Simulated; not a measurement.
**I(V) of Mo(100) / 5 layers NaF / Mo(100)**

Wanted: I(V), the biased transmission and the potential profile of Mo(100) / 5 layers NaF / Mo(100).

Method: plane-wave DFT, PBE+D3(BJ), PAW files; relaxation of a short slab with its lowest layers held; PAW set soft_1, in the first sound run; inputs show where later runs differ.

### Step 1. Set-up

The cell holds 18 atoms: 8 Mo, 5 F and 5 Na. Cell: a = 3.147 Å, b = 3.147 Å, c = 39.891 Å, α = 90.0°, β = 90.0°, γ = 90.0°. It derives from NaF and Mo. Vacuum lies along c.

### Step 2. Relaxing the junction's middle

The distances at the junction aren't known in advance. A short slab of four layers a side finds them cheaply; its lowest layers are held. D3(BJ) dispersion is added in case the barrier binds weakly; it also acts between the metal's atoms, where it tends to overbind.

d

Contents of input.yaml:

```yaml
crystal:
  lattice:
    - [3.147, 0.0, 0.0]
    - [0.0, 3.147, 0.0]
    - [0.0, 0.0, 39.8910666708]
  atoms:
    - { symbol: Mo, position: [0.5, 0.5, 0.1504096155] }
    - { symbol: Mo, position: [0.0, 0.0, 0.1898545372] }
    - { symbol: Mo, position: [0.5, 0.5, 0.2292994588] }
    - { symbol: Mo, position: [0.0, 0.0, 0.2687443805] }
    - { symbol: F, position: [0.0, 0.0, 0.3414423613] }
    - { symbol: Na, position: [0.5, 0.5, 0.3414423613] }
    - { symbol: F, position: [0.5, 0.5, 0.4019199787] }
    - { symbol: Na, position: [0.0, 0.0, 0.4019199787] }
    - { symbol: F, position: [0.0, 0.0, 0.4623975961] }
    - { symbol: Na, position: [0.5, 0.5, 0.4623975961] }
    - { symbol: F, position: [0.5, 0.5, 0.5228752135] }
    - { symbol: Na, position: [0.0, 0.0, 0.5228752135] }
    - { symbol: F, position: [0.0, 0.0, 0.5833528309] }
    - { symbol: Na, position: [0.5, 0.5, 0.5833528309] }
    - { symbol: Mo, position: [0.0, 0.0, 0.6560508117] }
    - { symbol: Mo, position: [0.5, 0.5, 0.6954957334] }
    - { symbol: Mo, position: [0.0, 0.0, 0.7349406551] }
    - { symbol: Mo, position: [0.5, 0.5, 0.7743855767] }
kpoints:
  mp_grid: { grid: [8, 8, 1] }
hamiltonian:
  xc: pbe
  dispersion: d3bj
  pseudopotentials: { kind: paw, paw: { folder: soft_1 } }
scf:
  occupations: { method: fermi_dirac, width: 0.1 }
relax:
  f_tol: 0.03
  max_steps: 80
  constraints: [{ sites: [0, 1] }]
output:
  write_potential: true
  write_density: true
  volumetric_format: npy
```

On the command line:

```
dft run input.yaml --threads 4 --pin off --max-ram 15360MiB --backend cpu --events-out ev --progress --plain --runs-dir out
```

Numbers of over 12 decimals in the logs are rounded to 6 here.

What it wrote:

```text
Warning: crystal.symmetry: narrowed to the stabiliser of the relax constraints — unitary ops 16 → 8; lowered at sites 0, 1, 16, 17 (the operations that carried what is held of a site onto what its image site leaves free; the constrained walk keeps no symmetry that its constraints do not admit)
Engine: dft, aarch64-unknown-linux-gnu
Pseudopotentials: kind: paw
Pseudopotential: Mo, paw, valence charge 14, recommended cutoff 420 eV (normal), soft_1/Mo.paw
Pseudopotential: F, paw, valence charge 7, recommended cutoff 420 eV (normal), soft_1/F.paw
Pseudopotential: Na, paw, valence charge 9, recommended cutoff 420 eV (normal), soft_1/Na.paw
Functional definition: PBE
  parameter kappa = 0.804
  parameter beta = 0.066725
  exchange = pbe_x(kappa = kappa, mu = beta*pi^2/3)
  correlation = pbe_c(beta = beta)
Crystal: 18 atoms, lattice volume = 395.066 Å³
Basis set: ecut = 420 eV, 7805 PW (Γ), exchange–correlation on 48×48×540 points (8 copies of the dense FFT grid, shifted against one another)
Bands: 116, of which v1, the nominal top of the filled ones, is band 96 counted from 1 (95 counted from 0)
Symmetry: 8 space group operations
k-points: 15 of 64
Non-local potential: Mo, projectors of the file, l = 0: 3, l = 1: 2, l = 2: 2, l = 3: 1
Non-local potential: F, projectors of the file, l = 0: 2, l = 1: 2, l = 2: 1
Non-local potential: Na, projectors of the file, l = 0: 3, l = 1: 2, l = 2: 1
PAW form: soft (Blöchl's): semilocal exchange-correlation on the pseudo side does not see the compensation charge
PAW one-centre angular grid: Mo, 590 points (default); XC on 64 Gauss nodes
PAW one-centre angular grid: F, 110 points (default); XC on 64 Gauss nodes
PAW one-centre angular grid: Na, 110 points (default); XC on 64 Gauss nodes
Initial density: superposition of atomic densities (neutral atoms: chi_scale 0, normalization atom)
Initial wavefunctions: pseudopotential atomic-orbital guess
Functional: x = pbe(κ = 0.804, μ = 0.219515), c = pbe(β = 0.066725)
SCF iter   1: F=—  HF=-51145.298711 eV  |F-HF|=—  |Δ(HF+E_count)|=         —  Δρ=8.95e-2  dr2=7.80e1  ethr=3.10e-3  ⟨swp⟩=7.5  Hψ=6356  notcnv=0
preconditioner: auto → LDOS  [metal: Δε(μ)=0.022 eV  Ē_g=7.016 eV  σ=0.100 eV  W_gap=0.06  n_scr=98 (ndim 8)  ℏωp=16.5 eV  f_vac=0.291  D(μ)=8.15/eV (n_scr^D=24)  β→1.0]
SCF iter   2: F=—  HF=-51147.734250 eV  |F-HF|=—  |Δ(HF+E_count)|=    2.44e0  Δρ=1.35e-1  dr2=1.22e2  ethr=3.10e-3  ⟨swp⟩=4.4  Hψ=5235  notcnv=0  defer=4
SCF iter   3: F=—  HF=-51132.886875 eV  |F-HF|=—  |Δ(HF+E_count)|=    1.48e1  Δρ=1.50e-2  dr2=1.33e0  ethr=3.10e-3  ⟨swp⟩=3.1  Hψ=4298  notcnv=0  defer=19
SCF iter   4: F=—  HF=-51132.928298 eV  |F-HF|=—  |Δ(HF+E_count)|=   4.14e-2  Δρ=8.58e-3  dr2=2.24e-1  ethr=6.93e-4  ⟨swp⟩=3.1  Hψ=2890  notcnv=0  defer=2
SCF iter   5: F=—  HF=-51132.899453 eV  |F-HF|=—  |Δ(HF+E_count)|=   2.88e-2  Δρ=2.87e-3  dr2=8.69e-2  ethr=1.17e-4  ⟨swp⟩=2.1  Hψ=2716  notcnv=0  defer=2
SCF iter   6: F=—  HF=-51132.897542 eV  |F-HF|=—  |Δ(HF+E_count)|=   1.91e-3  Δρ=9.80e-4  dr2=7.38e-3  ethr=4.53e-5  ⟨swp⟩=2.0  Hψ=2210  notcnv=0  defer=2
SCF iter   7: F=—  HF=-51132.898331 eV  |F-HF|=—  |Δ(HF+E_count)|=   7.89e-4  Δρ=4.17e-4  dr2=2.03e-3  ethr=3.84e-6  ⟨swp⟩=2.1  Hψ=2639  notcnv=0  defer=2
SCF iter   8: F=—  HF=-51132.898318 eV  |F-HF|=—  |Δ(HF+E_count)|=   1.35e-5  Δρ=2.34e-4  dr2=5.48e-4  ethr=1.06e-6  ⟨swp⟩=2.0  Hψ=2145  notcnv=0  defer=2
SCF iter   9: F=—  HF=-51132.898320 eV  |F-HF|=—  |Δ(HF+E_count)|=   2.66e-6  Δρ=1.19e-4  dr2=6.93e-5  ethr=2.85e-7  ⟨swp⟩=2.0  Hψ=2221  notcnv=0  defer=2
SCF iter  10: F=-51132.898314 eV  HF=-51132.898316 eV  |F-HF|=2.19e-6  |Δ(HF+E_count)|=   3.93e-6  Δρ=3.27e-5  dr2=8.29e-6  ethr=1.17e-8  ⟨swp⟩=12.0  Hψ=15828  notcnv=0
SCF 1 converged in 10 iterations: F = -51132.898314 eV  dr2 = 8.29e-6
  greatest PAW one-centre occupation: 0.999 electrons in one spin orbital (limit 2), on the Na atom at site 9 (counted from 0), in its partial waves of l = 0
relax step   1: F+E_penalty+E_count = -51132.89831427 eV  Δ(F+E_penalty+E_count) = +0.000e0 eV  max|allowed force component| = 1.662e0 eV/Å  Δτ_max = 0.0000 Å  (10 SCF iters, dr2 threshold 2.25e-5 eV, accepted)
Initial density: handed on by an earlier stage of this run
Initial wavefunctions: those handed on with the density
iter 1 solved again at ethr=1.98e-3 eV; its pass at ethr=3.10e-3 eV (dr2=3.80e0 eV) is discarded
SCF iter   1: F=—  HF=-51133.439334 eV  |F-HF|=—  |Δ(HF+E_count)|=         —  Δρ=1.26e-2  dr2=3.91e0  ethr=1.98e-3  ⟨swp⟩=1.1  Hψ=5917  notcnv=0  defer=4
preconditioner: auto → LDOS  [metal: Δε(μ)=0.021 eV  Ē_g=5.468 eV  σ=0.100 eV  W_gap=0.05  n_scr=98 (ndim 8)  ℏωp=16.5 eV  f_vac=0.307  D(μ)=9.10/eV (n_scr^D=44)  β→1.0]
SCF iter   2: F=—  HF=-51133.405925 eV  |F-HF|=—  |Δ(HF+E_count)|=   3.34e-2  Δρ=5.03e-3  dr2=3.37e-1  ethr=1.98e-3  ⟨swp⟩=2.0  Hψ=2040  notcnv=0  defer=5
SCF iter   3: F=—  HF=-51133.389695 eV  |F-HF|=—  |Δ(HF+E_count)|=   1.62e-2  Δρ=2.60e-3  dr2=6.49e-2  ethr=1.75e-4  ⟨swp⟩=2.0  Hψ=2491  notcnv=0  defer=12
SCF iter   4: F=—  HF=-51133.384125 eV  |F-HF|=—  |Δ(HF+E_count)|=   5.57e-3  Δρ=4.92e-4  dr2=1.10e-3  ethr=3.38e-5  ⟨swp⟩=2.0  Hψ=2252  notcnv=0  defer=8
SCF iter   5: F=—  HF=-51133.384264 eV  |F-HF|=—  |Δ(HF+E_count)|=   1.39e-4  Δρ=2.63e-4  dr2=4.79e-4  ethr=5.72e-7  ⟨swp⟩=2.0  Hψ=2595  notcnv=0  defer=8
SCF iter   6: F=—  HF=-51133.384310 eV  |F-HF|=—  |Δ(HF+E_count)|=   4.63e-5  Δρ=1.10e-4  dr2=1.05e-4  ethr=2.50e-7  ⟨swp⟩=2.0  Hψ=2413  notcnv=0  defer=8
SCF iter   7: F=-51133.384323 eV  HF=-51133.384323 eV  |F-HF|=3.49e-7  |Δ(HF+E_count)|=   1.31e-5  Δρ=3.12e-5  dr2=5.22e-6  ethr=5.21e-8  ⟨swp⟩=10.1  Hψ=14945  notcnv=0
SCF 2 converged in 7 iterations: F = -51133.384323 eV  dr2 = 5.22e-6
relax step   2: F+E_penalty+E_count = -51133.38432306 eV  Δ(F+E_penalty+E_count) = -4.860e-1 eV  max|allowed force component| = 6.084e-1 eV/Å  Δτ_max = 0.1946 Å  (7 SCF iters, dr2 threshold 1.00e-4 eV, accepted)
SCF iter   1: F=—  HF=-51133.930066 eV  |F-HF|=—  |Δ(HF+E_count)|=         —  Δρ=2.31e-2  dr2=1.82e1  ethr=3.10e-3  ⟨swp⟩=5.1  Hψ=4009  notcnv=0  defer=3
preconditioner: auto → LDOS  [metal: Δε(μ)=0.079 eV  Ē_g=12.186 eV  σ=0.100 eV  W_gap=0.19  n_scr=98 (ndim 8)  ℏωp=20.3 eV  f_vac=0.314  D(μ)=8.60/eV (n_scr^D=24)  β→1.0]
SCF iter   2: F=—  HF=-51133.737247 eV  |F-HF|=—  |Δ(HF+E_count)|=   1.93e-1  Δρ=1.58e-2  dr2=6.30e0  ethr=3.10e-3  ⟨swp⟩=2.1  Hψ=2324  notcnv=0  defer=9
SCF iter   3: F=—  HF=-51133.551126 eV  |F-HF|=—  |Δ(HF+E_count)|=   1.86e-1  Δρ=4.62e-3  dr2=4.27e-1  ethr=3.10e-3  ⟨swp⟩=2.0  Hψ=2227  notcnv=0  defer=9
[...]
relax step   6: F+E_penalty+E_count = -51133.78922896 eV  Δ(F+E_penalty+E_count) = -6.567e-2 eV  max|allowed force component| = 9.052e-2 eV/Å  Δτ_max = 0.1938 Å  (7 SCF iters, dr2 threshold 3.40e-5 eV, accepted)
relax step   7: F+E_penalty+E_count = -51133.84025500 eV  Δ(F+E_penalty+E_count) = -5.103e-2 eV  max|allowed force component| = 6.601e-2 eV/Å  Δτ_max = 0.1949 Å  (9 SCF iters, dr2 threshold 1.14e-6 eV, accepted)
relax step   8: F+E_penalty+E_count = -51133.88692652 eV  Δ(F+E_penalty+E_count) = -4.667e-2 eV  max|allowed force component| = 7.390e-2 eV/Å  Δτ_max = 0.1930 Å  (11 SCF iters, accepted)
relax step   9: F+E_penalty+E_count = -51133.92373465 eV  Δ(F+E_penalty+E_count) = -3.681e-2 eV  max|allowed force component| = 6.175e-2 eV/Å  Δτ_max = 0.1935 Å  (9 SCF iters, dr2 threshold 2.90e-6 eV, accepted)
relax step  10: F+E_penalty+E_count = -51133.95145759 eV  Δ(F+E_penalty+E_count) = -2.772e-2 eV  max|allowed force component| = 6.364e-2 eV/Å  Δτ_max = 0.1949 Å  (9 SCF iters, dr2 threshold 2.66e-6 eV, accepted)
relax step  11: F+E_penalty+E_count = -51133.96570575 eV  Δ(F+E_penalty+E_count) = -1.425e-2 eV  max|allowed force component| = 6.419e-2 eV/Å  Δτ_max = 0.1946 Å  (8 SCF iters, dr2 threshold 2.83e-6 eV, accepted)
relax step  12: F+E_penalty+E_count = -51133.96662284 eV  Δ(F+E_penalty+E_count) = -9.171e-4 eV  max|allowed force component| = 6.048e-2 eV/Å  Δτ_max = 0.0893 Å  (8 SCF iters, dr2 threshold 4.12e-6 eV, accepted)
relax step  13: F+E_penalty+E_count = -51133.96749393 eV  Δ(F+E_penalty+E_count) = -8.711e-4 eV  max|allowed force component| = 3.625e-2 eV/Å  Δτ_max = 0.0328 Å  (7 SCF iters, dr2 threshold 3.25e-6 eV, accepted)
SCF iter   1: F=—  HF=-51133.968147 eV  |F-HF|=—  |Δ(HF+E_count)|=         —  Δρ=5.82e-4  dr2=5.22e-3  ethr=7.76e-5  ⟨swp⟩=1.7  Hψ=2268  notcnv=0  defer=12
preconditioner: auto → LDOS  [metal: Δε(μ)=0.025 eV  Ē_g=6.006 eV  σ=0.100 eV  W_gap=0.06  n_scr=98 (ndim 8)  ℏωp=16.5 eV  f_vac=0.345  D(μ)=9.49/eV (n_scr^D=54)  β→1.0]
SCF iter   2: F=—  HF=-51133.968013 eV  |F-HF|=—  |Δ(HF+E_count)|=   1.35e-4  Δρ=2.61e-4  dr2=1.13e-3  ethr=2.72e-6  ⟨swp⟩=2.0  Hψ=2123  notcnv=0  defer=12
SCF iter   3: F=—  HF=-51133.967971 eV  |F-HF|=—  |Δ(HF+E_count)|=   4.14e-5  Δρ=1.08e-4  dr2=1.66e-4  ethr=5.91e-7  ⟨swp⟩=2.0  Hψ=1982  notcnv=0  defer=12
SCF iter   4: F=—  HF=-51133.967965 eV  |F-HF|=—  |Δ(HF+E_count)|=   5.82e-6  Δρ=3.41e-5  dr2=1.35e-5  ethr=8.67e-8  ⟨swp⟩=2.0  Hψ=2113  notcnv=0  defer=12
SCF iter   5: F=—  HF=-51133.967662 eV  |F-HF|=—  |Δ(HF+E_count)|=   3.03e-4  Δρ=1.70e-5  dr2=1.21e-6  ethr=7.04e-9  ⟨swp⟩=2.5  Hψ=3085  notcnv=0  defer=12
SCF iter   6: F=—  HF=-51133.967662 eV  |F-HF|=—  |Δ(HF+E_count)|=   2.78e-7  Δρ=6.72e-6  dr2=1.26e-7  ethr=6.29e-10  ⟨swp⟩=2.3  Hψ=2665  notcnv=0  defer=12
SCF iter   7: F=-51133.967662 eV  HF=-51133.967662 eV  |F-HF|=2.49e-9  |Δ(HF+E_count)|=   1.26e-7  Δρ=3.22e-6  dr2=2.79e-8  ethr=5.21e-11  ⟨swp⟩=10.1  Hψ=11691  notcnv=0
SCF 14 converged in 7 iterations: F = -51133.967662 eV  dr2 = 2.79e-8
relax step  14: F+E_penalty+E_count = -51133.96766247 eV  Δ(F+E_penalty+E_count) = -1.685e-4 eV  max|allowed force component| = 3.250e-3 eV/Å  Δτ_max = 0.0059 Å  (7 SCF iters, accepted)
NSCF: frozen V_eff on 15 k-points
the band table was solved once a step of the walk had ended and its energy, with any forces and stress, was formed, with the checks that follow a solve (7414 applications of the Hamiltonian). They found nothing against the state; the energy, forces and stress were not computed again (output.eigenvalues in the input reference)
WARN: The output density's exchange-correlation potential varies sharply where the density is thin. Do not read a vacuum level from v_tot or v_xc, or from such a field of the output density. On a cell that repeats whose density bears no net charge and no dipole along the vacuum's axis use v_es (v_loc + v_h of the components); under efield.dipole_correction with no amplitude use v_es + v_field, which holds any externa [...]
SCF converged after 7 iterations
Free energy (F): -51133.967662 eV
Harris-Foulkes:  -51133.967662 eV  (|F-HF|=2.49e-9)
Internal energy: -51133.645975 eV  (E = F + TS)
E sigma→0 (E₀):  -51133.806819 eV
Entropy (-TS):   -0.321688 eV (-17.872 meV/atom)
Fermi energy:    7.217514 eV
--- Per-component energies (eV) ---
  E_band       = -3055.073300
  E_kinetic    = 4943.404001
  E_local      = -289708.831278  (includes V_loc(G=0)·N_el)
  E_nonlocal   = 3027.088926
  E_hartree    = 141657.033361
  E_xc         = -1981.307983
  E_vxc        = -2490.744484  (∫ρ·V_xc dr)
  E_paw        = -28189.671534  (= ΣΔE_a)
  E_vpaw       = -2140.065583  (= ΣTr[D̂ρ^β])
  E_aug_tail   = 0.003783  (compensation charges beyond the density's cutoff)
  E_ewald      = 119124.818701
  E_disp       = -6.183951  (pairwise vdW)
  E_smearing   = -0.321688  (= −TS)
  E_closure    = -0.000000  (closes the sum)
  Σ components = -51133.967662   (vs F -51133.967662, Δ=0.00e0)
--- Forces (eV/Å), atoms counted from 1 ---
  atom   1  Mo     0.00000000    -0.00000000     1.72226038
  atom   2  Mo    -0.00000000    -0.00000000    -1.72440389
  atom   3  Mo     0.00000000     0.00000000     0.00047957
  atom   4  Mo     0.00000000    -0.00000000     0.00121816
  atom   5  F     -0.00000000    -0.00000000    -0.00132193
  atom   6  Na     0.00000000     0.00000000     0.00173097
  atom   7  F     -0.00000000     0.00000000    -0.00172943
  atom   8  Na     0.00000000    -0.00000000     0.00167807
  atom   9  F     -0.00000000    -0.00000000    -0.00134878
  atom  10  Na     0.00000000    -0.00000000     0.00157409
  atom  11  F     -0.00000000     0.00000000    -0.00132624
  atom  12  Na     0.00000000    -0.00000000     0.00250415
  atom  13  F     -0.00000000     0.00000000    -0.00275062
  atom  14  Na     0.00000000    -0.00000000     0.00031627
  atom  15  Mo     0.00000000    -0.00000000     0.00016865
  atom  16  Mo    -0.00000000     0.00000000    -0.00206353
  atom  17  Mo    -0.00000000     0.00000000    -0.00008482
  atom  18  Mo     0.00000000    -0.00000000     0.00325012
  max |Σ_I F_I| component: 1.51e-4 eV/Å
--- Band table (eV; the first three rows and the last of 15) ---
  k-point 0: bands = [... 92 lower, 6.9048, 6.9354, 6.9712, 6.9712, 7.1457, 7.1776, 7.2338, 7.7257, ... 16 higher]
  k-point 1: bands = [... 92 lower, 6.9374, 6.9425, 7.0402, 7.0703, 7.0892, 7.3365, 7.3501, 7.5736, ... 16 higher]
  k-point 2: bands = [... 92 lower, 6.4991, 6.8189, 6.8564, 6.8968, 7.0359, 7.0381, 7.9604, 8.0841, ... 16 higher]
  k-point 14: bands = [... 92 lower, 8.6266, 8.6266, 8.7525, 8.7525, 8.8234, 8.9239, 9.1821, 9.1841, ... 16 higher]
--- Relaxed structure (14 steps of the walk, 14 accepted, 0 SCFs on fresh bases) ---
  F+E_penalty+E_count = -51133.96766247 eV   max|allowed force component| = 3.250e-3 eV/Å
  atoms:
    - { symbol: Mo, position: [0.5, 0.5, 0.150410] }
    - { symbol: Mo, position: [0.0, 0.0, 0.189855] }
    - { symbol: Mo, position: [0.5, 0.5, 0.230527] }
    - { symbol: Mo, position: [-8.952698821256236e-18, 0, 0.265109] }
    - { symbol: F, position: [-4.163904303268689e-17, 0.0, 0.324535] }
    - { symbol: Na, position: [0.5, 0.5, 0.322929] }
    - { symbol: F, position: [0.5, 0.5, 0.382578] }
    - { symbol: Na, position: [-4.704037456878989e-17, 0.0, 0.382820] }
    - { symbol: F, position: [-5.129854423525293e-17, 0, 0.441568] }
    - { symbol: Na, position: [0.5, 0.5, 0.441568] }
    - { symbol: F, position: [0.5, 0.5, 0.500554] }
    - { symbol: Na, position: [-5.554571423163674e-17, 0, 0.500321] }
    - { symbol: F, position: [-6.089451153368754e-17, 0, 0.558627] }
    - { symbol: Na, position: [0.5, 0.5, 0.560193] }
    - { symbol: Mo, position: [-9.371945183571353e-17, 0, 0.617997] }
    - { symbol: Mo, position: [0.5, 0.5, 0.651783] }
    - { symbol: Mo, position: [-9.920402461832423e-17, 0, 0.694659] }
    - { symbol: Mo, position: [0.5, 0.5, 0.728489] }
```

Run time: 5.1 min. Hardware: 4 threads of Arm Neoverse V1, shared host; peak memory 1.4 GiB; 20 min of CPU time.

This run has no spin polarisation, although Mo can carry a moment.

The steps of the relaxation:

```csv
step,energy less that of the first step (eV),largest force component (eV/Å)
1,0.0000,1.6624
2,-0.4860,0.6084
3,-0.6365,0.2518
4,-0.7620,0.1915
5,-0.8253,0.2424
6,-0.8909,0.0905
7,-0.9419,0.0660
8,-0.9886,0.0739
9,-1.0254,0.0617
10,-1.0531,0.0636
11,-1.0674,0.0642
12,-1.0683,0.0605
13,-1.0692,0.0363
14,-1.0693,0.0032
```

The atoms that moved most (Å):

```csv
atom,dx,dy,dz,length
Mo18,0.000,0.000,-1.831,1.831
Mo16,0.000,0.000,-1.744,1.744
Mo17,0.000,0.000,-1.607,1.607
Mo15,0.000,0.000,-1.518,1.518
F13,0.000,0.000,-0.986,0.986
Na14,0.000,0.000,-0.924,0.924
Na12,0.000,0.000,-0.900,0.900
F11,0.000,0.000,-0.890,0.890
```

Final coordinates:

```cif
data_structure
_symmetry_space_group_name_H-M 'P 1'
_symmetry_Int_Tables_number 1
_cell_length_a 3.1470
_cell_length_b 3.1470
_cell_length_c 39.8911
_cell_angle_alpha 90.000
_cell_angle_beta 90.000
_cell_angle_gamma 90.000
_cell_volume 395.07
loop_
_atom_site_label
_atom_site_type_symbol
_atom_site_fract_x
_atom_site_fract_y
_atom_site_fract_z
_atom_site_occupancy
Mo1 Mo 0.50000 0.50000 0.15041 1
Mo2 Mo 0.00000 0.00000 0.18985 1
Mo3 Mo 0.50000 0.50000 0.23053 1
Mo4 Mo 0.00000 0.00000 0.26511 1
F5 F 0.00000 0.00000 0.32454 1
Na6 Na 0.50000 0.50000 0.32293 1
F7 F 0.50000 0.50000 0.38258 1
Na8 Na 0.00000 0.00000 0.38282 1
F9 F 0.00000 0.00000 0.44157 1
Na10 Na 0.50000 0.50000 0.44157 1
F11 F 0.50000 0.50000 0.50055 1
Na12 Na 0.00000 0.00000 0.50032 1
F13 F 0.00000 0.00000 0.55863 1
Na14 Na 0.50000 0.50000 0.56019 1
Mo15 Mo 0.00000 0.00000 0.61800 1
Mo16 Mo 0.50000 0.50000 0.65178 1
Mo17 Mo 0.00000 0.00000 0.69466 1
Mo18 Mo 0.50000 0.50000 0.72849 1
```

Numbers from this step:

* free energy: -51133.9677 eV
* energy at zero smearing: -51133.8068 eV
* Fermi energy: 7.218 eV

One spacing between layers goes from 2.90 Å at the start to 2.31 Å. The largest force component on a free atom ends at 0.0033 eV/Å, under the tolerance of 0.03, after 14 steps.

[end of part 1 of 2]

[Logs are printed without paths, hosts, clocks, repeated set-up lines and the standing remarks that a program may print on its own settings, such as how far it seeks lower states.]

[Hosts, paths, dates, database ids (printed as entryN), source tags and the programs' standing remarks are cut or masked in the printed files.]
